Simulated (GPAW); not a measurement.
# Screening of a field by TiGe2N4 monolayer, part 2 of 2

Aim: the dipole that a field along the normal induces in TiGe2N4 monolayer.

GPAW 26.7.0; GPAW, PAW setups; layer in a repeated cell with vacuum, relaxation of atoms and in-plane cell (the session's first sound run).

So far. Step 5 (Field on): The dipole is now -0.0368 e Å, against 0.0014 in the run without a field. Step 8 (In a field): The dipole is now 0.0368 e Å, against 0.0014 in the run without a field.

## (9) In a field

Level of this step: GPAW, PAW setups; slab in vacuum (GPAW).

The input, run.py:

```python
import json
import numpy as np
from ase import Atoms
from gpaw import GPAW, PW
from gpaw.external import ConstantElectricField

slab = Atoms(
    ['N', 'Ge', 'N', 'Ti', 'N', 'Ge', 'N'],
    positions=[
        [-0.00000, -0.00000, 9.00000],
        [-0.00000, 1.74483, 9.65436],
        [-0.00000, 1.74483, 11.54687],
        [0.00000, -0.00000, 12.70335],
        [-0.00000, 1.74483, 13.85982],
        [-0.00000, 1.74483, 15.75232],
        [-0.00000, -0.00000, 16.40670]],
    cell=[[3.02213, 0.0, 0.0], [-1.51106, 2.61724, 0.0], [0.0, 0.0, 25.4067]],
    pbc=[True, True, False])

slab.calc = GPAW(mode=PW(500), xc='PBE', kpts={'size': (12, 12, 1), 'gamma': True},
                 occupations={'name': 'fermi-dirac', 'width': 0.05}, nbands='200%',
                 convergence={'density': 1e-05}, maxiter=200,
                 poissonsolver={'dipolelayer': 'xy'},
                 external=ConstantElectricField(0.2, [0, 0, 1]),
                 symmetry={'tolerance': 1e-3}, txt='slab.txt')
result = {}
energy = slab.get_potential_energy()
fermi = slab.calc.get_fermi_level()
v = slab.calc.get_electrostatic_potential().mean((0, 1)) - fermi
n = slab.calc.get_pseudo_density().mean((0, 1))
L = slab.cell[2, 2]
z = np.arange(len(v)) * L / len(v)
low, high = slab.positions[:, 2].min(), slab.positions[:, 2].max()
below, above = np.interp([low - 6.8, high + 6.8], z, v)
slopes = [np.interp(x, z, np.gradient(v, z)) for x in (low - 6.8, high + 6.8)]
eps = np.array([[slab.calc.get_eigenvalues(k, s) for k in range(len(slab.calc.get_ibz_k_points()))]
                for s in range(slab.calc.get_number_of_spins())]) - fermi
top, bottom = eps[eps < 0].max(), eps[eps > 0].min()
dipole = slab.get_dipole_moment()[2]
print(f'energy {energy:.4f} eV, Fermi level {fermi:.4f} eV, dipole {dipole:.5f} e A')
print(f'potential 6.8 A off the faces, from the Fermi level: lower {below:.4f} eV, upper {above:.4f} eV')
print(f'slope of the potential there: lower {slopes[0]:.5f}, upper {slopes[1]:.5f} eV/A')
print(f'nearest levels on the mesh: {top:.4f} and {bottom:.4f} eV')
print('magnetic moment', round(slab.get_magnetic_moment(), 3))
result.update(energy=energy, fermi=fermi, dipole=dipole, below=below, above=above, slopes=slopes, edges=[top, bottom],
              z=z.tolist(), v=v.tolist(), n=n.tolist(), positions=slab.positions.tolist(),
              forces=slab.get_forces(apply_constraint=False).tolist(), moments=slab.get_magnetic_moments().tolist())
json.dump(result, open('result.json', 'w'))
```

Command:

```bash
> OMP_NUM_THREADS=1 OPENBLAS_NUM_THREADS=1 python run.py
```

The program printed:

```text
energy -49.5211 eV, Fermi level -0.7777 eV, dipole 0.07359 e A
potential 6.8 A off the faces, from the Fermi level: lower 7.2182 eV, upper 5.5346 eV
slope of the potential there: lower -0.00111, upper 0.00112 eV/A
nearest levels on the mesh: -0.6481 and 0.6937 eV
magnetic moment 0.0
```

Elapsed: 4.5 min, on 1 thread of Arm Neoverse V1, shared host; peak memory 0.63 GiB.

The electrostatic potential energy of an electron (without an applied field's), less the Fermi level, planar mean oscillates, so the rows of the table below give means over windows of 1.13 Å about each position, cut where the curve ends. Its maxima inside the range that stand out by 2 % of the span (Å: eV): 0.6: 7.22, 10.8: 1.66, 12.0: -6.39, 13.5: -6.67, 14.6: 0.947. Its minima: 9.6: -21.6, 11.6: -11.0, 12.7: -19.0, 13.8: -11.5, 15.8: -22.7.

Electrostatic potential energy of an electron (without an applied field's), less the Fermi level, planar mean against z; means over each step:

z (Å), electrostatic potential energy of an electron (without an applied field's), less the Fermi level, planar mean (eV) and a bar from the least value:
```
     0.56        7.1 ##############################
     1.69        7.2 ##############################
     2.82        7.2 ##############################
     3.95        7.2 ##############################
     5.08        7.2 ##############################
     6.21        7.2 ##############################
     7.34        7.0 ##############################
     8.47       -1.8 ###################
     9.60      -17.7 
    10.73       -1.1 ####################
    11.86       -9.0 ###########
    12.99      -13.2 #####
    14.12       -4.9 ###############
    15.25      -10.3 #########
    16.38      -14.7 ####
    17.52        4.1 ##########################
    18.64        5.5 ############################
    19.77        5.5 ############################
    20.90        5.5 ############################
    22.04        5.5 ############################
    23.16        5.5 ############################
    24.29        5.5 ############################
```

The dipole is now 0.0736 e Å, against 0.0014 in the run without a field.

## (10) In a field

Edit run.py of step 9 so:

```diff
@@ -23,3 +23,3 @@
                  poissonsolver={'dipolelayer': 'xy'},
-                 external=ConstantElectricField(0.2, [0, 0, 1]),
+                 external=ConstantElectricField(0.3, [0, 0, 1]),
                  symmetry={'tolerance': 1e-3}, txt='slab.txt')
```

The program printed:

```text
energy -49.5303 eV, Fermi level -0.7784 eV, dipole 0.11038 e A
potential 6.8 A off the faces, from the Fermi level: lower 7.6405 eV, upper 5.1155 eV
slope of the potential there: lower -0.00111, upper 0.00112 eV/A
nearest levels on the mesh: -0.6477 and 0.6933 eV
magnetic moment 0.0
```

It took 4.5 min on 1 thread; peak memory 0.63 GiB.

The dipole is now 0.110 e Å, against 0.0014 in the run without a field.

## (11) The series

The members are put on one axis.

This step: induced dipole against applied field (GPAW 26.7.0).

Dipole along the normal against field:

| field (V/Å) | dipole along the normal (e·Å) |
| --- | --- |
| -0.200 | -0.0736 |
| -0.100 | -0.0368 |
| -0.050 | -0.0184 |
| 0.000 | 0.00142 |
| 0.050 | 0.0184 |
| 0.100 | 0.0368 |
| 0.200 | 0.0736 |
| 0.300 | 0.110 |

## (12) Summary of results

```
work function, both faces (Fermi level placed in the gap by the smearing)        : 6.38 eV
ionisation energy from the upper face (highest filled level on the mesh)         : 7.03 eV
electron affinity from the upper face (lowest empty Kohn-Sham level on the mesh) : 5.68 eV
dipole along the normal                                                          : 0.0014 e Å, near the numerical noise
induced dipole per field                                                         : 0.368 e Å per V/Å
out-of-plane polarisability per area, α/(ε0 A)                                   : 8.42 Å
```

The field induces 0.368 e Å per V/Å, a polarisable thickness α/(ε0 A) of 8.42 Å beside 7.41 Å between the outermost nuclei. A perfect conductor would give the distance between its two image planes; a dielectric of thickness t gives t(1 - 1/ε). The levels nearest the Fermi level on the mesh lie 1.34 eV apart, so the slab is gapped there: the smearing puts the Fermi level inside the gap, and from either face the ionisation energy is the work function plus 0.65 eV. Both are Kohn-Sham levels on the mesh, and semilocal gaps are too small, so the affinity tends to come out too large and the ionisation energy too small. The induced dipole is linear in the field over this range. The small printed dipole stands for a step of -32 meV from the lower to the upper face, and the probes find 4.1 meV; values this small are near the numerical noise of both. The layer's cell and atoms come from the relaxation; spin-orbit coupling and temperature are left out.

[Logs are printed without paths, hosts, clocks, repeated set-up lines and the standing remarks that a program may print on its own settings, such as how far it seeks lower states.]

[Hosts, paths, dates, database ids (printed as entryN), source tags and the programs' standing remarks are cut or masked in the printed files.]
